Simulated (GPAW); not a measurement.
```
! title: STM contrast on HfSi2P4 monolayer
! method: GPAW, PAW setups; slab in vacuum (and 1 further level or step)
! program: GPAW 26.7.0
! settings of one run: mode pw, cutoff 400 eV, PBE, k mesh (9, 9), fermi-dirac smearing, smearing width 0.05 eV, nbands 200, dipole on, probe 4.8 Å, height 3.5 Å, vac 7 Å, STM (-2, -1, 1.5) V
! cost: 2 runs, 28 min in all on 1 thread of Intel Xeon Platinum 8259CL at 2.50GHz (Skylake/Cascade Lake), shared host (the runs of this entry)
! notes: The layer’s cell and atoms come from the relaxation; spin-orbit coupling and temperature are left out.
! work function, upper and lower face: 5.524 and 5.516 eV
! dipole along the normal: -5.9e-4 e Å
! corrugation at -2 V: 0.378 Å
! corrugation at -1 V: 0.294 Å
! corrugation at 1.5 V: 0.136 Å
CELL_PARAMETERS angstrom
3.64064 0.00000 0.00000
-1.82032 3.15289 0.00000
0.00000 0.00000 23.49310
ATOMIC_POSITIONS crystal
P 0.00000 0.00000 0.29796
Si 0.33333 0.66667 0.33944
P 0.33333 0.66667 0.43532
Hf 0.00000 0.00000 0.50000
P 0.33333 0.66667 0.56468
Si 0.33333 0.66667 0.66056
P 0.00000 0.00000 0.70204
```

[Logs are printed without paths, hosts, clocks, repeated set-up lines and the standing remarks that a program may print on its own settings, such as how far it seeks lower states.]

[Hosts, paths, dates, database ids (printed as entryN), source tags and the programs' standing remarks are cut or masked in the printed files.]
